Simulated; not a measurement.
# Simulated STM of Fe monolayer on Mg(0001), started ferromagnetic, part 2 of 4

Wanted: filled- and empty-state images of Fe monolayer on Mg(0001), started ferromagnetic.

Plane-wave DFT, PBE, built-in PAW (the session's first sound run).

So far, work function, upper face (eV): step 2 (relaxation) 4.11.

**3. Band densities for the images**

This step: plane-wave DFT, PBE, built-in PAW; Tersoff-Hamann images.

In the Tersoff-Hamann model the current follows the density of the states between the Fermi level and the bias, at the tip's place. That density is a faint tail, so the mesh is dense, empty bands are added and converged tightly, and narrow windows give the spectrum.

The input, input.yaml:

```yaml
crystal:
  lattice:
    - [6.42, 0.0, 0.0]
    - [1.605, 2.7799415461, 0.0]
    - [0.0, 0.0, 27.3262558298]
  atoms:
    - { symbol: Mg, position: [0.0, 0.0, 0.3110561525] }
    - { symbol: Mg, position: [0.5, 0.0, 0.3110561525] }
    - { symbol: Mg, position: [0.33333333, 0.66666667, 0.4064413387] }
    - { symbol: Mg, position: [0.83333333, 0.66666667, 0.4064413387] }
    - { symbol: Mg, position: [-1.28e-08, 1.28e-08, 0.5035650019] }
    - { symbol: Mg, position: [0.4999999872, 1.28e-08, 0.5035650019] }
    - { symbol: Mg, position: [0.3333333428, 0.6666666572, 0.5998079226] }
    - { symbol: Mg, position: [0.8333333428, 0.6666666572, 0.5998079226] }
    - { symbol: Fe, position: [1.0e-09, -1.0e-09, 0.6749913809], spin: 3.0 }
    - { symbol: Fe, position: [0.500000001, -1.0e-09, 0.6749913809], spin: 3.0 }
magnetization:
  spin_polarized: true
kpoints:
  mp_grid: { grid: [12, 24, 1] }
hamiltonian:
  xc: pbe
scf:
  occupations: { method: fermi_dirac, width: 0.05 }
  convergence: { dr2_threshold: 1.0e-09 }
  n_extra_bands: 22
efield:
  axis: 3
  dipole_correction: true
  ramp_position: 0.97
  ramp_width: 0.06
output:
  band_densities:
    - { e_range: [-0.2, 0] }
    - { e_range: [-0.7, 0] }
    - { e_range: [-1.5, 0] }
    - { e_range: [0, 0.2] }
    - { e_range: [0, 0.7] }
    - { e_range: [0, 1.5] }
    - { e_range: [-2.0, -1.8] }
    - { e_range: [-1.8, -1.6] }
    - { e_range: [-1.6, -1.4] }
    - { e_range: [-1.4, -1.2] }
    - { e_range: [-1.2, -1.0] }
    - { e_range: [-1.0, -0.8] }
    - { e_range: [-0.8, -0.6] }
    - { e_range: [-0.6, -0.4] }
    - { e_range: [-0.4, -0.2] }
    - { e_range: [0.2, 0.4] }
    - { e_range: [0.4, 0.6] }
    - { e_range: [0.6, 0.8] }
    - { e_range: [0.8, 1.0] }
    - { e_range: [1.0, 1.2] }
    - { e_range: [1.2, 1.4] }
    - { e_range: [1.4, 1.6] }
    - { e_range: [1.6, 1.8] }
    - { e_range: [1.8, 2.0] }
  band_residual_tolerance: 0.0001
  dos: { projected: true, e_range: [-5, 4] }
  write_potential: true
  write_density: true
  volumetric_format: npy
```

Run with:

```console
$ dft run input.yaml --threads 4 --pin off --max-ram 6144MiB --backend cpu --events-out ev --progress --plain --runs-dir out
```

Numbers of over 12 decimals in the logs are rounded to 6 here.

What it wrote:

```text
[...]
Crystal: 10 atoms, lattice volume = 487.698 Å³
Basis set: ecut = 420 eV, 9587 PW (Γ)
Bands: 78, of which v1, the nominal top of the filled ones, is band 56 counted from 1 (55 counted from 0)
Symmetry: 4 space group operations
k-points: 85 of 288 (time reversal used)
[...]
Starting moments: Σ|m| = 6 μB on 2 of 10 sites
[...]
SCF iter   1: F=—  HF=-24345.929627 eV  |F-HF|=—  |Δ(HF+E_count)|=         —  Δρ=1.42e-2 (↑1.42e-2 ↓9.76e-3)  dr2=3.00e1  dr2_m=1.13e-1  M=5.613 μB ∫|m|=6.123 μB  β_m=1.00  ethr=3.10e-3  p=0.000 e·Å  D=3.35e-7 V/Å  ΔV_dip=-0.00 eV  dr2_dipole=1.57e1  V_vac-E_F(+/−)=5.15/5.15 eV  ⟨swp⟩=11.1  Hψ=67998  notcnv=0  defer=646
[...]
SCF iter  16: F=-24346.557426 eV  HF=-24346.557426 eV  |F-HF|=9.24e-10  |Δ(HF+E_count)|=  3.46e-10  Δρ=1.89e-7 (↑6.53e-8 ↓1.89e-7)  dr2=8.73e-10  dr2_m=3.47e-11  M=6.036 μB ∫|m|=6.731 μB  ethr=1.00e-12  p=-0.032 e·Å  D=-1.19e-2 V/Å  ΔV_dip=0.33 eV  dr2_dipole=1.95e-10  V_vac-E_F(+/−)=4.06/3.74 eV  ⟨swp⟩=19.1  Hψ=70110  notcnv=0
SCF 1 converged in 16 iterations: F = -24346.557426 eV  dr2 = 8.73e-10
[...]
solved again in the potential of the output density, not every published eigenvalue holds within its bar: in spin ↑, 2505 eigenvalues moved, the lowest at band 0; the one that moved furthest (k=68, band 1), published at -87.907 eV, moved by 0.00024 eV, against a bar of 0.00012 eV; in spin ↓, 2393 eigenvalues moved, the lowest at band 0; the one that moved furthest (k=68, band 1), published at -84.536 eV, moved by 0.0 [...]
[...]
SCF converged after 16 iterations
Magnetization: 6.0363 μB (59.0182 up, 52.9818 down)
Absolute magnetization: 6.7320 μB (∫|ρ↑−ρ↓|, with the PAW one-centre terms)
[...]
Per-site moments (μB) at R_I (Å): [(0.00161425, 1.319268), (0.00161425, 1.319268), (0.000960637, 1.319268), (0.000960637, 1.319268), (0.00342413, 1.324125), (0.00342413, 1.324125), (-0.043013, 1.141336), (-0.043013, 1.141336), (3.043218, 1.141336), (3.043218, 1.141336)]
Free energy (F): -24346.557426 eV
[...]
Internal energy: -24346.472819 eV  (E = F + TS)
E sigma→0 (E₀):  -24346.515123 eV
Entropy (-TS):   -0.084607 eV (-8.461 meV/atom)
Fermi energy:    0.824083 eV
Dipole field:    D = -0.011908 V/Å  (p = -0.032095 e·Å, saw-weighted, corrected)
Work function:   Φ+ = 4.0618 eV   Φ− = 3.7364 eV
[...]
--- Band table (eV; the first three rows and the last of 170) ---
  k-point 0 ↑: bands = [... 52 lower, -1.5894, -1.0809, -0.9915, -0.9495, -0.9021, -0.2993, -0.1388, 0.3201, ... 18 higher]
  k-point 1 ↑: bands = [... 52 lower, -1.5908, -1.2475, -1.1149, -0.9633, -0.6047, -0.4522, 0.1021, 0.3601, ... 18 higher]
  k-point 2 ↑: bands = [... 52 lower, -1.5941, -1.4780, -1.2179, -0.8795, -0.7632, -0.0616, 0.0693, 0.4775, ... 18 higher]
  k-point 84 ↓: bands = [... 52 lower, 0.8335, 0.8335, 1.1947, 1.1947, 1.9495, 1.9495, 2.4679, 2.4679, ... 18 higher]
--- Band densities, each state counted as filled ---
  window                                       electrons  max residual (eV)  cut levels
  e_range: [-0.2, 0]                 0.583333 + 1.357639             3.1e-6           0
  e_range: [-0.7, 0]                 1.659722 + 4.166667             3.1e-6           0
  e_range: [-1.5, 0]                 3.493056 + 6.482639             3.1e-6           0
  e_range: [0, 0.2]                  0.260417 + 1.607639             8.3e-6           0
  e_range: [0, 0.7]                  1.427083 + 4.829861             4.6e-5           0
  e_range: [0, 1.5]                  3.354167 + 8.524306             5.0e-5           0
  e_range: [-2, -1.8]                0.638889 + 0.468750             1.1e-6           0
  e_range: [-1.8, -1.6]              0.520833 + 0.385417             1.1e-6           0
  e_range: [-1.6, -1.4]              0.583333 + 0.510417             5.9e-7           0
  e_range: [-1.4, -1.2]              0.354167 + 0.479167             5.2e-7           0
  e_range: [-1.2, -1]                0.427083 + 0.631944             2.7e-6           0
  e_range: [-1, -0.8]                0.427083 + 0.732639             2.6e-6           0
  e_range: [-0.8, -0.6]              0.395833 + 0.909722             2.7e-6           0
  e_range: [-0.6, -0.4]              0.440972 + 0.979167             3.0e-6           0
  e_range: [-0.4, -0.2]              0.489583 + 1.194444             2.6e-6           0
  e_range: [0.2, 0.4]                0.493056 + 1.062500             8.9e-6           0
  e_range: [0.4, 0.6]                0.569444 + 1.475694             4.6e-5           0
  e_range: [0.6, 0.8]                0.270833 + 1.152778             4.2e-5           0
  e_range: [0.8, 1]                  0.510417 + 1.347222             4.4e-5           0
  e_range: [1, 1.2]                  0.500000 + 0.812500             5.0e-5           0
  e_range: [1.2, 1.4]                0.472222 + 0.791667             3.7e-5           0
  e_range: [1.4, 1.6]                0.569444 + 0.649306             3.1e-5           0
  e_range: [1.6, 1.8]                0.527778 + 0.666667             3.5e-5           0
  e_range: [1.8, 2]                  0.444444 + 0.579861             2.3e-5           0
```

It took 3.5 min on 4 threads of Intel Xeon Platinum 8375C at 2.90GHz (Ice Lake), shared host; peak memory 5.9 GiB.

This step gave:

* energy at zero smearing: -24346.5151 eV
* total moment: 6.036 μB
* work function, upper face: 4.062 eV
* work function, lower face: 3.736 eV
* dipole along the normal: -0.03210 e·Å
* decay constant at -0.2 V: 1.086 Å⁻¹
* decay constant at -0.7 V: 1.078 Å⁻¹
* decay constant at -1.5 V: 1.102 Å⁻¹
* decay constant at +0.2 V: 1.002 Å⁻¹
* decay constant at +0.7 V: 1.020 Å⁻¹
* decay constant at +1.5 V: 0.9602 Å⁻¹
* step between the vacuum levels: 0.3254 eV

Tip height over the top atom over a1 and a2. Constant current at the density 1.781e-03 e/Å^3, sample bias +0.7 V, tip polarisation 0.4 along the up spin.

Ten even steps from '_' (2.456 Å) to '@' (2.549 Å):
```
@@@@%%**==--::--++##%%@@@@%%##++--::--==**%%@@
@@@@%%##++------==**%%@@@@%%##++==----==**%%@@
@@@@%%##++==----==**##%%@@%%##**==----==++##%%
%%%%%%##++==----==++##%%%%%%##**==------++**##
##%%##**++==------==**########**==------==++##
**####**++==------==++**####**++==--------++**
++****++++==--------==++******++==--------==++
==++++++==------------==++++++====----::----==
--======----------------========--------------
----------------------------------------------
::::::::::::----------::::::::::::------------
::::......::::--------::::......::::----------
::....__....::--====----::..____..::----==----
--::______..::--======--::..____..::--======--
--::..____..::--==++++==::..______::--==++++==
==--..______::--++**++++--..______..--++++**++
++==::______::==++******==::______..--++******
**++--..____::==**####**++--..____..--++**####
##**--::____::==**##%%##**==::____..--++##%%%%
%%**++::....::==**##%%%%##++--......--++##%%%%
@@##**--::..::==**%%@@@@%%**==::..::--++##@@@@
@@%%**==::..::==**%%@@@@%%##++--::::--++##@@@@
@@@@##++--::::--**%%@@@@@@%%**==::::--++##@@@@
@@@@%%**==::::--++##@@@@@@%%**==--::--++##%%@@
```
Columns: a1 from 0 to 0.978; rows upwards: a2 from 0 to 0.958.

Tip height over the top atom over a1 and a2. Constant current at the density 8.383e-04 e/Å^3, sample bias -0.2 V.

Ten even steps from '0' (2.46 Å) to '9' (2.56 Å):
```
99863212468998642123689
99864211358998642113579
89864211247898642112468
88764200236788642101357
77764200124677642100246
66654200024566642100135
45653200012456542100024
44543200002345442100013
34443200001234432100012
23332210001223332100001
22222210001122222100011
12222211111122222111111
22222222112222222221112
22111222222222112222222
32211223333322111223333
43211223444432111234444
43221224455543211234555
64321224566653211235666
75421224677764321245677
86432224678875321235788
87532224678886422235789
98642223689987432235789
99753223579997532234789
99753212479998642124689
```
Columns: a1 from 0 to 0.978; rows upwards: a2 from 0 to 0.958.

Tip height over the top atom over a1 and a2. Constant current at the density 1.368e-03 e/Å^3, sample bias -0.7 V.

Values in Å, 12 rows by 16 columns, each cell a mean:
```
2.57 2.56 2.52 2.48 2.47 2.48 2.52 2.56 2.57 2.55 2.51 2.48 2.47 2.49 2.53 2.56
2.56 2.56 2.52 2.48 2.46 2.46 2.49 2.54 2.56 2.55 2.52 2.48 2.45 2.47 2.50 2.54
2.53 2.54 2.52 2.48 2.45 2.45 2.47 2.51 2.54 2.54 2.51 2.47 2.45 2.45 2.48 2.51
2.51 2.52 2.51 2.48 2.45 2.44 2.45 2.48 2.51 2.52 2.51 2.47 2.45 2.44 2.46 2.49
2.49 2.50 2.50 2.48 2.46 2.44 2.44 2.47 2.49 2.50 2.50 2.47 2.45 2.44 2.45 2.47
2.47 2.48 2.49 2.48 2.46 2.45 2.45 2.46 2.47 2.49 2.49 2.48 2.46 2.45 2.45 2.46
2.47 2.48 2.48 2.48 2.47 2.47 2.47 2.47 2.48 2.48 2.48 2.48 2.47 2.47 2.47 2.47
2.49 2.48 2.48 2.48 2.48 2.49 2.50 2.50 2.49 2.48 2.48 2.48 2.49 2.49 2.50 2.49
2.51 2.50 2.48 2.48 2.49 2.51 2.52 2.52 2.51 2.49 2.48 2.48 2.49 2.51 2.52 2.52
2.54 2.52 2.49 2.48 2.49 2.51 2.54 2.55 2.54 2.51 2.49 2.48 2.49 2.52 2.54 2.55
2.56 2.54 2.50 2.48 2.48 2.51 2.54 2.57 2.56 2.53 2.50 2.48 2.49 2.52 2.55 2.57
2.57 2.55 2.51 2.48 2.48 2.50 2.54 2.57 2.57 2.54 2.51 2.48 2.48 2.51 2.55 2.57
```
Columns: a1 from 0 to 0.978; rows upwards: a2 from 0 to 0.958.

Tip height over the top atom over a1 and a2. Constant current at the density 1.336e-03 e/Å^3, sample bias -0.7 V, tip polarisation 0.4 along the up spin.

Ten even steps from '0' (2.44 Å) to '9' (2.58 Å):
```
99863212468998642123689
99864211357998642113579
89864211247898642112468
88764200136788642101357
77764200125677642100246
66654200023567642100135
56653200013456542100124
45543200002345542100013
34443200001234432100012
23333210001233332100011
22332210001123322100011
12222211111122222111111
22222221111222222211111
22222222222222222222222
32211223333322212233333
43221223444432212234444
54221234555543212234555
64322234566653222245666
75422234677764322245677
86532224678875322245788
87542224678986422235789
98642224679987532235799
99753223579997532235799
99753213579998642124689
```
Columns: a1 from 0 to 0.978; rows upwards: a2 from 0 to 0.958.

Density over a1 and a2. Constant height 4 Å over the top atom, sample bias -0.7 V, tip polarisation 0.4 along the up spin.

Values in units of 1e-5 e/Å³, 12 rows by 16 columns, each cell a mean:
```
6.3 6.3 6.2 6.1 6.1 6.1 6.2 6.3 6.3 6.3 6.2 6.1 6.1 6.1 6.2 6.3
6.3 6.3 6.2 6.1 6.1 6.1 6.2 6.2 6.3 6.3 6.2 6.1 6.1 6.1 6.2 6.2
6.2 6.2 6.2 6.1 6.1 6.1 6.1 6.2 6.2 6.2 6.2 6.1 6.1 6.1 6.1 6.2
6.2 6.2 6.2 6.1 6.1 6.1 6.1 6.1 6.2 6.2 6.2 6.1 6.1 6.1 6.1 6.1
6.1 6.2 6.2 6.1 6.1 6.1 6.1 6.1 6.1 6.2 6.2 6.1 6.1 6.1 6.1 6.1
6.1 6.1 6.1 6.1 6.1 6.1 6.1 6.1 6.1 6.1 6.1 6.1 6.1 6.1 6.1 6.1
6.1 6.1 6.1 6.1 6.1 6.1 6.1 6.1 6.1 6.1 6.1 6.1 6.1 6.1 6.1 6.1
6.1 6.1 6.1 6.1 6.1 6.2 6.2 6.2 6.1 6.1 6.1 6.1 6.1 6.2 6.2 6.2
6.2 6.2 6.1 6.1 6.1 6.2 6.2 6.2 6.2 6.1 6.1 6.1 6.1 6.2 6.2 6.2
6.2 6.2 6.1 6.1 6.1 6.2 6.2 6.3 6.2 6.2 6.1 6.1 6.1 6.2 6.2 6.3
6.3 6.2 6.2 6.1 6.1 6.2 6.2 6.3 6.3 6.2 6.2 6.1 6.1 6.2 6.3 6.3
6.3 6.3 6.2 6.1 6.1 6.2 6.2 6.3 6.3 6.2 6.2 6.1 6.1 6.2 6.3 6.3
```
Columns: a1 from 0 to 0.978; rows upwards: a2 from 0 to 0.958.

Local density of states 4 A over the top atom against energy, zero at the Fermi level; values in e/(Å³ eV):

| energy (eV) | mean over the cell | over the first top atom | over the second top atom | over Fe (atom 9) |
| --- | --- | --- | --- | --- |
| -1.90 | 7.2e-6 | 7.6e-6 | 7.6e-6 | 7.6e-6 |
| -1.70 | 2.1e-5 | 2.2e-5 | 2.2e-5 | 2.2e-5 |
| -1.50 | 1.9e-5 | 1.9e-5 | 1.9e-5 | 1.9e-5 |
| -1.30 | 1.8e-5 | 1.8e-5 | 1.8e-5 | 1.8e-5 |
| -1.10 | 1.6e-5 | 1.7e-5 | 1.7e-5 | 1.7e-5 |
| -0.90 | 9.3e-6 | 9.1e-6 | 9.1e-6 | 9.1e-6 |
| -0.70 | 1.6e-5 | 1.6e-5 | 1.6e-5 | 1.6e-5 |
| -0.50 | 2.7e-5 | 2.8e-5 | 2.8e-5 | 2.8e-5 |
| -0.30 | 8.3e-5 | 8.7e-5 | 8.7e-5 | 8.7e-5 |
| -0.10 | 1.8e-4 | 1.8e-4 | 1.8e-4 | 1.8e-4 |
| 0.10 | 3.5e-4 | 3.5e-4 | 3.5e-4 | 3.5e-4 |
| 0.30 | 7.3e-5 | 7.0e-5 | 7.0e-5 | 7.0e-5 |
| 0.50 | 7.6e-5 | 8.0e-5 | 8.0e-5 | 8.0e-5 |
| 0.70 | 4.9e-5 | 5.3e-5 | 5.3e-5 | 5.3e-5 |
| 0.90 | 1.2e-4 | 1.3e-4 | 1.3e-4 | 1.3e-4 |
| 1.10 | 1.1e-4 | 1.2e-4 | 1.2e-4 | 1.2e-4 |
| 1.30 | 1.3e-4 | 1.3e-4 | 1.3e-4 | 1.3e-4 |
| 1.50 | 3.4e-4 | 3.6e-4 | 3.6e-4 | 3.6e-4 |
| 1.70 | 3.6e-4 | 3.7e-4 | 3.7e-4 | 3.7e-4 |
| 1.90 | 3.5e-4 | 3.7e-4 | 3.7e-4 | 3.7e-4 |

Spin polarisation of the vacuum states at 4 A against energy, zero at the Fermi level:

| energy (eV) | mean over the cell | over the first top atom | over the second top atom | over Fe (atom 9) |
| --- | --- | --- | --- | --- |
| -1.90 | -0.130 | -0.0903 | -0.0905 | -0.0903 |
| -1.70 | 0.528 | 0.539 | 0.539 | 0.539 |
| -1.50 | 0.433 | 0.441 | 0.441 | 0.441 |
| -1.30 | 0.407 | 0.435 | 0.435 | 0.435 |
| -1.10 | 0.353 | 0.378 | 0.377 | 0.378 |
| -0.90 | 0.0844 | 0.140 | 0.140 | 0.140 |
| -0.70 | 0.417 | 0.472 | 0.472 | 0.472 |
| -0.50 | 0.845 | 0.825 | 0.826 | 0.825 |
| -0.30 | 0.622 | 0.595 | 0.595 | 0.595 |
| -0.10 | -0.248 | -0.243 | -0.243 | -0.243 |
| 0.10 | -0.862 | -0.856 | -0.856 | -0.856 |
| 0.30 | 0.662 | 0.779 | 0.778 | 0.779 |
| 0.50 | 0.769 | 0.762 | 0.762 | 0.762 |
| 0.70 | 0.691 | 0.627 | 0.627 | 0.627 |
| 0.90 | 0.305 | 0.291 | 0.291 | 0.291 |
| 1.10 | -0.0687 | -0.0722 | -0.0722 | -0.0722 |
| 1.30 | 0.0465 | 0.0337 | 0.0338 | 0.0337 |
| 1.50 | 0.177 | 0.175 | 0.175 | 0.175 |
| 1.70 | -0.134 | -0.140 | -0.140 | -0.140 |
| 1.90 | -0.185 | -0.182 | -0.182 | -0.182 |

States from -0.7 to 0 eV. Table of planar mean of the window's density by height over the top atom:

| height over the top atom (Å) | planar mean of the window's density (e/Å³) |
| --- | --- |
| 1.50 | 0.00926 |
| 1.75 | 0.00593 |
| 2.00 | 0.00368 |
| 2.25 | 0.00226 |
| 2.50 | 0.00137 |
| 2.75 | 8.2e-4 |
| 3.00 | 4.9e-4 |
| 3.25 | 2.9e-4 |
| 3.50 | 1.7e-4 |
| 3.75 | 1.0e-4 |
| 4.00 | 5.9e-5 |
| 4.25 | 3.4e-5 |
| 4.50 | 2.0e-5 |
| 4.75 | 1.1e-5 |
| 5.00 | 6.6e-6 |
| 5.25 | 3.8e-6 |
| 5.50 | 2.2e-6 |
| 5.75 | 1.2e-6 |
| 6.00 | 7.1e-7 |
| 6.25 | 4.0e-7 |
| 6.50 | 2.3e-7 |
| 6.75 | 1.3e-7 |
| 7.00 | 7.4e-8 |

Projected DOS per atom over height of the atomic layer and energy from the Fermi level. Layers: Mg2 Mg2 Mg2 Mg2 Fe2 from below.

Ten even steps from '_' (0.05 states/eV) to '@' (4.68 states/eV), each cell a mean:
```
__________
__________
__________
__________
__________
__________
________..
________==
________++
________**
________--
________::
________..
________..
________::
________@@
________%%
________==
________..
__________
__________
__________
```
Columns: height of the atomic layer (Å) from 8.5 to 18.4 (not evenly spaced); rows upwards: energy from the Fermi level (eV) from -4.97 to 3.92.

Site moment by atom:

| atom | site moment (μB) |
| --- | --- |
| Mg1 | 0.00 |
| Mg2 | 0.00 |
| Mg3 | 0.00 |
| Mg4 | 0.00 |
| Mg5 | 0.00 |
| Mg6 | 0.00 |
| Mg7 | -0.04 |
| Mg8 | -0.04 |
| Fe9 | 3.04 |
| Fe10 | 3.04 |

Spin density in the ca plane at fractional y = 0.000, with atoms of Mg and Fe within 0.2 Å of it.

Values in e/Å³, 9 rows by 16 columns, each cell a mean:
```
0.0 0.0 0.0 0.0 0.0 0.0 0.0 0.0 0.5 1.4 0.0 0.0 0.0 0.0 0.0 0.0
0.0 0.0 0.0 0.0 0.0 0.0 0.0 0.0 0.0 0.0 0.0 0.0 0.0 0.0 0.0 0.0
0.0 0.0 0.0 0.0 0.0 0.0 0.0 0.0 0.0 0.0 0.0 0.0 0.0 0.0 0.0 0.0
0.0 0.0 0.0 0.0 0.0 0.0 0.0 0.0 0.3 0.8 0.0 0.0 0.0 0.0 0.0 0.0
0.0 0.0 0.0 0.0 0.0 0.0 0.0 0.0 0.9 2.8 0.0 0.0 0.0 0.0 0.0 0.0
0.0 0.0 0.0 0.0 0.0 0.0 0.0 0.0 0.1 0.3 0.0 0.0 0.0 0.0 0.0 0.0
0.0 0.0 0.0 0.0 0.0 0.0 0.0 0.0 0.0 0.0 0.0 0.0 0.0 0.0 0.0 0.0
0.0 0.0 0.0 0.0 0.0 0.0 0.0 0.0 0.1 0.1 0.0 0.0 0.0 0.0 0.0 0.0
0.0 0.0 0.0 0.0 0.0 0.0 0.0 0.0 0.7 2.3 0.0 0.0 0.0 0.0 0.0 0.0
```
Columns run along c (16.0 Å, from fractional 0.34 to 0.93 of the cell), rows up along a (6.4 Å). Atoms in or near the plane, at fractional coordinates: Mg at (0.50, 0.00), Mg at (0.50, 0.50), Fe at (0.67, 0.00), Fe at (0.67, 0.50).

Band density in the ca plane at fractional y = 0.000, with atoms of Mg and Fe within 0.2 Å of it.

Ten steps, logarithmic in the rise over the least value, from '0' (0.00 Å⁻³) to '9' (0.71 Å⁻³), each cell a mean:
```
01111111110000010000113589742100000000000000
01111111110000010000112345432100000000000000
01111111111101110000011122221100000000000000
00000000111111100000001111111100000000000000
00000000111111100000001111111100000000000000
01111111111001110000011122221100000000000000
01111111110000010000112355432100000000000000
01111111110000010000113589742100000000000000
01111111110010010000113699753100000000000000
01111111110000010000112467532100000000000000
01111111111000110000111233321100000000000000
00110011111111110000011112211100000000000000
00000000111111100000001111111100000000000000
00110011111111110000011112211100000000000000
01111111111000110000111233321100000000000000
01111111110000010000112467532100000000000000
01111111110010010000113699853100000000000000
```
Columns run along c (16.0 Å, from fractional 0.34 to 0.93 of the cell), rows up along a (6.4 Å). Atoms in or near the plane, at fractional coordinates: Mg at (0.50, 0.00), Mg at (0.50, 0.50), Fe at (0.67, 0.00), Fe at (0.67, 0.50).

(Part 2 of 4 ends here.)

[Logs are printed without paths, hosts, clocks, repeated set-up lines and the standing remarks that a program may print on its own settings, such as how far it seeks lower states.]

[Hosts, paths, dates, database ids (printed as entryN), source tags and the programs' standing remarks are cut or masked in the printed files.]
